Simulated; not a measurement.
Computed results, one entry a study.

**A hypothetical structure for AgS3Br**

The structure is orthorhombic, space group Cmmm (No. 65). The conventional cell has a = 4.786 Å, b = 9.177 Å, c = 5.273 Å, α = 90.00°, β = 90.00°, γ = 90.00°. Nearest to Ag lie 6 S at 2.59 to 2.64 Å. Br has 2 S at 2.39 Å nearest. Nearest to S lie 2 S at 2.39 Å and 2 Ag at 2.59 Å. S has 2 Br at 2.39 Å and 2 Ag at 2.64 Å nearest. Farther neighbours and most contacts between anions are not listed.

- method: DFT, r2SCAN, plane-wave PAW, files of the set soft_1, scalar-relativistic, no spin, cell and ions relaxed at zero pressure; PAW set soft_1 (and 1 further level or step)
- program: unnamed code
- settings of one run: cutoff 500 eV, 6×6×6 k-mesh, Fermi-Dirac occupations, smearing width 0.05 eV, PAW set soft 1
- cost: 2 runs, 1.8 min in all on 4 threads of Arm Neoverse V1, shared host (the runs of this entry)
- notes: Bands cross the Fermi level, so it is a metal or semimetal at this level. The runs have no spin, and magnetism wasn’t tested.
- space group, relaxed: Cmmm
- conventional cell: a = 4.786, b = 9.177, c = 5.273 Å; α = 90.0°, β = 90.0°, γ = 90.0°
- volume per atom: 23.16 Å³ (guess 19.62)

AgS3Br relaxes to Cmmm with a = 4.786, b = 9.177 and c = 5.273 Å. The guessed volume was 15 % too small.

[Hosts, paths, dates, database ids (printed as entryN), source tags and the programs' standing remarks are cut or masked in the printed files.]
